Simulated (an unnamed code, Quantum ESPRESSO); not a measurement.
# Mode couplings of HfNb in the B2 ordering in a second program

Aim: mode couplings and λ of HfNb in the B2 ordering by double-delta sums in Quantum ESPRESSO.

Main program and level: the unnamed code and Quantum ESPRESSO 7.5; DFT PBE, scalar-relativistic, plane waves, PAW, in the first sound run; inputs show where later runs differ.

The structure was built from a prototype and need not be the compound's stable phase.

### Step 1. Starting point

It takes space group Pm-3m (No. 221, cubic). Conventional cell: a = 3.432 Å, b = 3.432 Å, c = 3.432 Å, α = 90.00°, β = 90.00°, γ = 90.00°. Hf has 8 Nb at 2.97 Å nearest. Nb has 8 Hf at 2.97 Å nearest. Farther neighbours are not listed.

### Step 2. Relaxing cell and atoms

Lattice constant and positions set the bands and the force constants, so the cell is relaxed first.

input.yaml reads:

```yaml
crystal:
  lattice:
    - [3.43175, 0.0, 0.0]
    - [0.0, 3.43175, 0.0]
    - [0.0, 0.0, 3.43175]
  atoms:
    - { symbol: Hf, position: [0.0, 0.0, 0.0] }
    - { symbol: Nb, position: [0.5, 0.5, 0.5] }
kpoints:
  mp_grid: { grid: [8, 8, 8] }
hamiltonian:
  xc: pbe
scf:
  occupations: { method: gaussian, width: 0.1 }
output:
  forces: true
  stress: true
  eigenvalues: true
relax:
  adjacent_minimum: "off"
  f_tol: 0.005
  max_steps: 80
  cell: { stress_tol: 0.05 }
```

Launch:

```
dft run input.yaml --threads 4 --pin off --max-ram 8192MiB --backend cpu --events-out ev --progress --plain --runs-dir out
```

Numbers of over 12 decimals in the logs are rounded to 6 here.

The program printed:

```text
[the first part of the log is left out]
  E_hartree    = 2748.729729
  E_xc         = -475.827891
  E_vxc        = -479.407348  (∫ρ·V_xc dr)
  E_paw        = -10001.752405  (= ΣΔE_a)
  E_vpaw       = 1313.257437  (= ΣTr[D̂ρ^β])
  E_aug_tail   = 0.000006  (compensation charges beyond the density's cutoff)
  E_ewald      = -6186.050130
  E_smearing   = -0.019903  (= −TS)
  E_closure    = -0.000000  (closes the sum)
  Σ components = -20273.385057   (vs F -20273.385057, Δ=0.00e0)
--- Forces (eV/Å), atoms counted from 1 ---
  atom   1  Hf    -0.00000000    -0.00000000    -0.00000000
  atom   2  Nb     0.00000000    -0.00000000    -0.00000000
  max |Σ_I F_I| component: 6.94e-29 eV/Å
--- Stress (GPa, compression-positive) ---
       -0.023720       0.000000       0.000000
        0.000000      -0.023720       0.000000
        0.000000       0.000000      -0.023720
  P = ⅓ Tr σ = -0.0237 GPa (-0.237 kbar)
--- Band table (eV; the first three rows and the last of 35) ---
  k-point 0: bands = ["-42.2707", "-35.3835", "-11.5935", "-11.5935", "-11.5935", "-10.6898", "-10.6898", "-10.6898", "7.7551", "7.7551", "7.7551", "7.7662", "7.7662", "7.7662", "7.7665", "12.3513", "15.7650", "15.7650", "19.7285", "19.7285", "19.7285", "22.7411", "22.7411", "25.3635"]
  k-point 1: bands = ["-42.2694", "-35.3822", "-11.5991", "-11.5697", "-11.5697", "-10.7458", "-10.7114", "-10.7114", "7.7531", "7.7563", "7.7563", "7.7622", "7.7652", "7.7667", "7.7667", "12.6571", "15.9325", "15.9921", "19.6792", "19.6792", "19.8601", "22.2551", "22.8962", "24.0580"]
  k-point 2: bands = ["-42.2663", "-35.3790", "-11.6067", "-11.5065", "-11.5065", "-10.8855", "-10.7694", "-10.7694", "7.7483", "7.7529", "7.7575", "7.7575", "7.7621", "7.7696", "7.7696", "13.5119", "16.4265", "16.4960", "19.6042", "19.6042", "20.2350", "21.1000", "22.5325", "22.5325"]
  k-point 34: bands = ["-42.2471", "-35.3495", "-11.5565", "-11.5565", "-11.5565", "-11.0662", "-11.0662", "-11.0662", "7.7528", "7.7539", "7.7539", "7.7539", "7.7725", "7.7725", "7.7725", "17.7576", "17.7576", "17.7576", "18.3875", "18.3875", "18.3875", "22.4717", "22.4717", "24.9466"]
--- Relaxed structure (3 steps of the walk, 2 accepted, 1 SCFs on fresh bases) ---
  F+E_penalty+E_count = -20273.38505661 eV   max|allowed force component| = 5.785e-29 eV/Å   (the final SCF, on the basis selected at the relaxed cell)
  cell:  # Å, volume = 40.0499 Å³
    - [3.421372, 0.0, 0]
    - [0, 3.421372, 0.0]
    - [0, 0.0, 3.421372]
  atoms:
    - { symbol: Hf, position: [0, 0.0, 0] }
    - { symbol: Nb, position: [0.500000, 0.500000, 0.500000] }
```

It took 2.6 s on 4 threads of Arm Neoverse V1, shared host; peak memory 0.36 GiB; 8.8 s of CPU time.

The steps of the relaxation:

| step | energy less that of the first step (eV) | largest force component (eV/Å) | pressure (GPa) | volume (Å³) |
| --- | --- | --- | --- | --- |
| 1 | 0.0000 | 0.0000 | -1.20 | 40.42 |
| 2 | 0.0032 | 0.0000 | 2.31 | 39.36 |
| 3 | -0.0015 | 0.0000 | -0.02 | 40.05 |
| 4 | -0.0014 | 0.0000 | -0.02 | 40.05 |

The log counts 1 steps on a newly chosen plane-wave basis, not all of them marked here; energy and pressure can jump at such steps. Relaxation step 2 was tried and not accepted.

| conventional cell, symmetrised | before | after | change |
| --- | --- | --- | --- |
| a (Å) | 3.432 | 3.421 | -0.3 % |
| b (Å) | 3.432 | 3.421 | -0.3 % |
| c (Å) | 3.432 | 3.421 | -0.3 % |
| volume (Å³/atom) | 20.21 | 20.02 | -0.9 % |

The relaxed structure:

```xyz
2
Lattice="3.4214 0.0000 0.0000 0.0000 3.4214 0.0000 0.0000 0.0000 3.4214" Properties=species:S:1:pos:R:3 pbc="T T T"
Hf    0.0000    0.0000    0.0000
Nb    1.7107    1.7107    1.7107
```

Numbers from this step:

```
pressure          : -0.02372 GPa
volume per atom   : 20.02 Å³
metallic on mesh  : yes
gap on the k-mesh : 0 eV
```

The largest force is now zero by symmetry and the largest stress component 0.024 GPa.

### Step 3. Ground state with pw.x

ph.x needs a tightly converged ground state on the same k mesh; the cell is that of the step before.

This step: DFT PBE, scalar-relativistic, plane waves, GBRV ultrasoft pseudopotentials (Quantum ESPRESSO 7.5).

pw.in reads:

```
 &control
    calculation='scf',
    prefix='x',
    outdir='./tmp',
    pseudo_dir='./pseudo',
    tprnfor=.true.,
    tstress=.true.,
 /
 &system
    ibrav=1,
    celldm(1)=6.4654563,
    nat=2,
    ntyp=2,
    ecutwfc=45.0,
    ecutrho=360.0,
    occupations='smearing',
    smearing='gaussian',
    degauss=0.01469973,
    nbnd=22,
 /
 &electrons
    conv_thr=1.0d-11,
    mixing_beta=0.5,
 /
ATOMIC_SPECIES
 Hf    178.4900  Hf.upf
 Nb     92.9064  Nb.upf
ATOMIC_POSITIONS crystal
 Hf     0.000000000   0.000000000   0.000000000
 Nb     0.500000000   0.500000000   0.500000000
K_POINTS automatic
 6 6 6 0 0 0
```

Launch:

```
OMP_NUM_THREADS=1 mpirun -n 4 pw.x -nk 4 -in pw.in > pw.x.log
```

The program printed:

```text
Program PWSCF v.7.5

     This program is part of the open-source Quantum ESPRESSO suite
     for quantum simulation of materials; please cite
         "P. Giannozzi et al., J. Phys.:Condens. Matter 21 395502 (2009);
         "P. Giannozzi et al., J. Phys.:Condens. Matter 29 465901 (2017);
         "P. Giannozzi et al., J. Chem. Phys. 152 154105 (2020);
     in publications or presentations arising from this work. More details at

     G-vector sticks info
     --------------------
     sticks:   dense  smooth     PW     G-vecs:    dense   smooth      PW
     Sum        1201     593    185                31343    11067    1935

     Using Slab Decomposition

     bravais-lattice index     =            1
     lattice parameter (alat)  =       6.4655  a.u.
     unit-cell volume          =     270.2698 (a.u.)^3
     number of atoms/cell      =            2
     number of atomic types    =            2
     number of electrons       =        25.00
     number of Kohn-Sham states=           22
     kinetic-energy cutoff     =      45.0000  Ry
     charge density cutoff     =     360.0000  Ry
     scf convergence threshold =      1.0E-11
     mixing beta               =       0.5000
     number of iterations used =            8  plain     mixing
     Exchange-correlation= SLA  PW   PBE  PBE
                           (   1   4   3   4   0   0   0)

     celldm(1)=   6.465456  celldm(2)=   0.000000  celldm(3)=   0.000000
     celldm(4)=   0.000000  celldm(5)=   0.000000  celldm(6)=   0.000000

     crystal axes: (cart. coord. in units of alat)
               a(1) = (   1.000000   0.000000   0.000000 )
               a(2) = (   0.000000   1.000000   0.000000 )
               a(3) = (   0.000000   0.000000   1.000000 )

     reciprocal axes: (cart. coord. in units 2 pi/alat)
               b(1) = (  1.000000  0.000000  0.000000 )
               b(2) = (  0.000000  1.000000  0.000000 )
               b(3) = (  0.000000  0.000000  1.000000 )

     PseudoPot. # 1 for Hf read from file:
     ./pseudo/Hf.upf
     Pseudo is Ultrasoft + core correction, Zval = 12.0
     Using radial grid of  921 points,  8 beta functions with:
                l(1) =   0
                l(2) =   0
                l(3) =   0
                l(4) =   1
                l(5) =   1
                l(6) =   2
                l(7) =   2
                l(8) =   3
     Q(r) pseudized with  6 coefficients,  rinner =    1.200   1.200   1.200
                                                       1.200   1.200   1.200
                                                       1.200

     PseudoPot. # 2 for Nb read from file:
     ./pseudo/Nb.upf
     Pseudo is Ultrasoft + core correction, Zval = 13.0
     Using radial grid of  887 points,  6 beta functions with:
                l(1) =   0
                l(2) =   0
                l(3) =   1
                l(4) =   1
                l(5) =   2
                l(6) =   2
     Q(r) pseudized with  6 coefficients,  rinner =    1.000   1.000   1.000
                                                       1.000   1.000

     atomic species   valence    mass     pseudopotential
     Hf               12.00   178.49000     Hf( 1.00)
     Nb               13.00    92.90640     Nb( 1.00)

     48 Sym. Ops., with inversion, found

   Cartesian axes

     site n.     atom                  positions (alat units)
         1        Hf     tau(   1) = (   0.0000000   0.0000000   0.0000000  )
         2        Nb     tau(   2) = (   0.5000000   0.5000000   0.5000000  )

     number of k points=    20  Gaussian smearing, width (Ry)=  0.0147
                       cart. coord. in units 2pi/alat
        k(    1) = (   0.0000000   0.0000000   0.0000000), wk =   0.0092593
        k(    2) = (   0.0000000   0.0000000   0.1666667), wk =   0.0555556
        k(    3) = (   0.0000000   0.0000000   0.3333333), wk =   0.0555556
        k(    4) = (   0.0000000   0.0000000  -0.5000000), wk =   0.0277778
        k(    5) = (   0.0000000   0.1666667   0.1666667), wk =   0.1111111
        k(    6) = (   0.0000000   0.1666667   0.3333333), wk =   0.2222222
        k(    7) = (   0.0000000   0.1666667  -0.5000000), wk =   0.1111111
        k(    8) = (   0.0000000   0.3333333   0.3333333), wk =   0.1111111
        k(    9) = (   0.0000000   0.3333333  -0.5000000), wk =   0.1111111
        k(   10) = (   0.0000000  -0.5000000  -0.5000000), wk =   0.0277778
        k(   11) = (   0.1666667   0.1666667   0.1666667), wk =   0.0740741
        k(   12) = (   0.1666667   0.1666667   0.3333333), wk =   0.2222222
        k(   13) = (   0.1666667   0.1666667  -0.5000000), wk =   0.1111111
        k(   14) = (   0.1666667   0.3333333   0.3333333), wk =   0.2222222
        k(   15) = (   0.1666667   0.3333333  -0.5000000), wk =   0.2222222
        k(   16) = (   0.1666667  -0.5000000  -0.5000000), wk =   0.0555556
        k(   17) = (   0.3333333   0.3333333   0.3333333), wk =   0.0740741
        k(   18) = (   0.3333333   0.3333333  -0.5000000), wk =   0.1111111
        k(   19) = (   0.3333333  -0.5000000  -0.5000000), wk =   0.0555556
        k(   20) = (  -0.5000000  -0.5000000  -0.5000000), wk =   0.0092593

     Dense  grid:    31343 G-vectors     FFT dimensions: (  40,  40,  40)

     Smooth grid:    11067 G-vectors     FFT dimensions: (  27,  27,  27)

     Check: negative core charge=   -0.000002

     Initial potential from superposition of free atoms

     starting charge      22.9973, renormalised to      25.0000

     negative rho (up, down):  1.193E-01 0.000E+00
     Starting wfcs are   26 randomized atomic wfcs

     Self-consistent Calculation

     iteration #  1     ecut=    45.00 Ry     beta= 0.50
     Davidson diagonalization with overlap
     ethr =  1.00E-02,  avg # of iterations =  3.0

     negative rho (up, down):  1.136E-01 0.000E+00

     total energy              =    -276.55850617 Ry
     estimated scf accuracy    <       1.93608314 Ry

     iteration #  2     ecut=    45.00 Ry     beta= 0.50
     Davidson diagonalization with overlap
     ethr =  7.74E-03,  avg # of iterations =  2.0

     negative rho (up, down):  1.138E-01 0.000E+00

     total energy              =    -276.70862059 Ry
     estimated scf accuracy    <       0.57200361 Ry

     iteration #  3     ecut=    45.00 Ry     beta= 0.50
     Davidson diagonalization with overlap
     ethr =  2.29E-03,  avg # of iterations =  1.9

     negative rho (up, down):  1.140E-01 0.000E+00

     total energy              =    -276.83798407 Ry
     estimated scf accuracy    <       0.24124734 Ry

[...]
estimated scf accuracy    <       0.00011730 Ry

     iteration #  7     ecut=    45.00 Ry     beta= 0.50
     Davidson diagonalization with overlap
     ethr =  4.69E-07,  avg # of iterations =  1.4

     negative rho (up, down):  1.155E-01 0.000E+00

     total energy              =    -276.87854311 Ry
     estimated scf accuracy    <       0.00004544 Ry

     iteration #  8     ecut=    45.00 Ry     beta= 0.50
     Davidson diagonalization with overlap
     ethr =  1.82E-07,  avg # of iterations =  1.7

     negative rho (up, down):  1.155E-01 0.000E+00

     total energy              =    -276.87855368 Ry
     estimated scf accuracy    <       0.00000647 Ry

     iteration #  9     ecut=    45.00 Ry     beta= 0.50
     Davidson diagonalization with overlap
     ethr =  2.59E-08,  avg # of iterations =  1.0

     negative rho (up, down):  1.155E-01 0.000E+00

     total energy              =    -276.87855442 Ry
     estimated scf accuracy    <       0.00000009 Ry

     iteration # 10     ecut=    45.00 Ry     beta= 0.50
     Davidson diagonalization with overlap
     ethr =  3.50E-10,  avg # of iterations =  2.1

     negative rho (up, down):  1.155E-01 0.000E+00

     total energy              =    -276.87855445 Ry
     estimated scf accuracy    <       0.00000002 Ry

     iteration # 11     ecut=    45.00 Ry     beta= 0.50
     Davidson diagonalization with overlap
     ethr =  8.71E-11,  avg # of iterations =  1.0

     negative rho (up, down):  1.155E-01 0.000E+00

     total energy              =    -276.87855445 Ry
     estimated scf accuracy    <          3.7E-09 Ry

     iteration # 12     ecut=    45.00 Ry     beta= 0.50
     Davidson diagonalization with overlap
     ethr =  1.50E-11,  avg # of iterations =  1.2

     negative rho (up, down):  1.155E-01 0.000E+00

     total energy              =    -276.87855445 Ry
     estimated scf accuracy    <          3.6E-11 Ry

     iteration # 13     ecut=    45.00 Ry     beta= 0.50
     Davidson diagonalization with overlap
     ethr =  1.44E-13,  avg # of iterations =  2.7

     negative rho (up, down):  1.155E-01 0.000E+00

     End of self-consistent calculation

          k = 0.0000 0.0000 0.0000 (  1357 PWs)   bands (ev):

   -45.0065 -38.1744 -14.3725 -14.3725 -14.3725 -13.4384 -13.4384 -13.4384
     9.5623  12.9863  12.9863  16.9586  16.9586  16.9586  19.9759  19.9759
    22.6103  22.6103  22.6103  24.2831  24.2831  24.2831

          k = 0.0000 0.0000 0.1667 (  1362 PWs)   bands (ev):

   -45.0043 -38.1722 -14.3827 -14.3327 -14.3327 -13.5335 -13.4746 -13.4746
    10.0988  13.2793  13.3695  16.8754  16.8754  17.1866  19.1453  20.2367
    20.7435  20.7435  22.1113  22.9951  26.7405  26.7405

          k = 0.0000 0.0000 0.3333 (  1366 PWs)   bands (ev):

   -45.0000 -38.1677 -14.3899 -14.2402 -14.2402 -13.7334 -13.5599 -13.5599
    11.5094  13.9303  14.1304  16.8192  16.8192  17.4210  17.7987  18.9696
    18.9696  20.3997  21.0089  21.7490  30.2153  30.2153

          k = 0.0000 0.0000-0.5000 (  1406 PWs)   bands (ev):

   -44.9978 -38.1654 -14.3826 -14.1836 -14.1836 -13.8430 -13.6131 -13.6131
    12.9675  13.4413  15.1439  16.0375  16.9018  16.9018  18.2162  18.2162
    18.3021  20.1615  20.2811  21.9096  29.7454  29.9457

          k = 0.0000 0.1667 0.1667 (  1366 PWs)   bands (ev):

   -45.0022 -38.1697 -14.4472 -14.2992 -14.2740 -13.6455 -13.5029 -13.4504
    10.5805  13.5295  13.7526  16.3812  16.6102  17.6883  19.2764  19.4605
    19.5809  19.9843  22.7306  24.1299  25.9798  27.5054

          k = 0.0000 0.1667 0.3333 (  1370 PWs)   bands (ev):

   -44.9980 -38.1647 -14.4846 -14.2857 -14.2233 -13.7283 -13.5681 -13.5032
    11.8002  13.8856  14.5733  16.0995  16.2204  17.2363  18.2234  18.7285
    19.5338  20.4464  22.1148  22.5766  27.9630  30.0303

          k = 0.0000 0.1667-0.5000 (  1386 PWs)   bands (ev):

   -44.9959 -38.1622 -14.4630 -14.3603 -14.1787 -13.6976 -13.6075 -13.5719
    12.9588  13.4544  15.2704  15.7647  16.2439  16.5372  18.0458  18.5975
    20.2909  20.3357  21.1772  22.0536  28.4419  29.4203

          k = 0.0000 0.3333 0.3333 (  1380 PWs)   bands (ev):

   -44.9941 -38.1588 -14.5970 -14.4575 -14.1876 -13.6312 -13.5862 -13.4704
    12.3169  13.4472  15.4313  15.7980  16.0499  16.3503  18.3913  19.7523
    20.1460  21.0336  22.9445  23.0589  26.6809  28.7561

          k = 0.0000 0.3333-0.5000 (  1370 PWs)   bands (ev):

[...]
20.1989  22.1851  22.3130  22.5945  26.7341  28.2745

          k = 0.0000-0.5000-0.5000 (  1372 PWs)   bands (ev):

[...]
20.3656  22.0174  23.2508  23.2508  26.1014  27.1957

          k = 0.1667 0.1667 0.1667 (  1376 PWs)   bands (ev):

[...]
19.7385  20.9586  20.9586  25.8373  26.4421  26.4421

          k = 0.1667 0.1667 0.3333 (  1373 PWs)   bands (ev):

[...]
20.0587  20.4555  21.2487  24.3037  26.9557  29.3729

          k = 0.1667 0.1667-0.5000 (  1394 PWs)   bands (ev):

[...]
19.8525  21.4446  21.7201  22.6775  27.7079  29.0369

          k = 0.1667 0.3333 0.3333 (  1387 PWs)   bands (ev):

[...]
20.1167  21.5166  21.9401  25.0898  25.9104  29.0148

          k = 0.1667 0.3333-0.5000 (  1380 PWs)   bands (ev):

[...]
19.9607  21.8102  23.3015  23.7852  26.1924  28.0215

          k = 0.1667-0.5000-0.5000 (  1388 PWs)   bands (ev):

[...]
20.6717  22.0619  24.0728  24.0728  25.3514  27.3923

          k = 0.3333 0.3333 0.3333 (  1385 PWs)   bands (ev):

   -44.9884 -38.1497 -14.4774 -14.4009 -14.4009 -13.6636 -13.6636 -13.5780
    13.8800  14.5520  15.0158  15.0158  15.4858  15.4858  19.8607  19.8607
    21.0354  21.0354  23.4172  25.0897  27.1335  27.1335

          k = 0.3333 0.3333-0.5000 (  1388 PWs)   bands (ev):

   -44.9865 -38.1466 -14.4925 -14.4620 -14.3061 -13.7575 -13.6440 -13.6056
    13.9622  14.4665  14.9483  15.3084  15.5079  15.9956  19.7350  19.7353
    20.9690  21.8458  24.5183  24.8879  25.7364  26.2879

          k = 0.3333-0.5000-0.5000 (  1388 PWs)   bands (ev):

   -44.9847 -38.1436 -14.4552 -14.4552 -14.3015 -13.7523 -13.6960 -13.6960
    14.1905  14.7112  14.8768  14.8768  16.1743  16.1743  19.6658  19.7394
    21.5123  22.1532  23.8747  25.2969  25.7556  25.7556

          k =-0.5000-0.5000-0.5000 (  1376 PWs)   bands (ev):

   -44.9828 -38.1405 -14.3465 -14.3465 -14.3465 -13.8050 -13.8050 -13.8050
    14.9753  14.9753  14.9753  15.6134  15.6134  15.6134  19.6950  19.6950
    22.2000  22.2000  23.0674  24.2794  26.9224  26.9224

     the Fermi energy is    16.1076 ev

!    total energy              =    -276.87855445 Ry
     estimated scf accuracy    <          1.6E-12 Ry
     smearing contrib. (-TS)   =      -0.00659409 Ry
     internal energy E=F+TS    =    -276.87196035 Ry

     The total energy is F=E-TS. E is the sum of the following terms:
     one-electron contribution =     -35.75245013 Ry
     hartree contribution      =      29.12109014 Ry
     xc contribution           =     -94.18525625 Ry
     ewald contribution        =    -176.05534411 Ry

     convergence has been achieved in  13 iterations

     negative rho (up, down):  1.155E-01 0.000E+00

     Forces acting on atoms (cartesian axes, Ry/au):

     atom    1 type  1   force =     0.00000000    0.00000000    0.00000000
     atom    2 type  2   force =     0.00000000    0.00000000    0.00000000

     Total force =     0.000000     Total SCF correction =     0.000000

     Computing stress (Cartesian axis) and pressure

     negative rho (up, down):  1.155E-01 0.000E+00
          total   stress  (Ry/bohr**3)                   (kbar)     P=       -1.32
  -0.00000896   0.00000000   0.00000000           -1.32        0.00        0.00
   0.00000000  -0.00000896   0.00000000            0.00       -1.32        0.00
   0.00000000   0.00000000  -0.00000896            0.00        0.00       -1.32

     Writing all to output data dir ./tmp/x.save/ :
     XML data file, charge density, pseudopotentials, collected wavefunctions

   JOB DONE.
```

This step gave:

```yaml
pressure: -0.132 GPa
```

With these potentials, mesh and smearing the cell is at -0.13 GPa.

[end of part 1 of 4]

[Logs are printed without paths, hosts, clocks, repeated set-up lines and the standing remarks that a program may print on its own settings, such as how far it seeks lower states.]

[Hosts, paths, dates, database ids (printed as entryN), source tags and the programs' standing remarks are cut or masked in the printed files.]
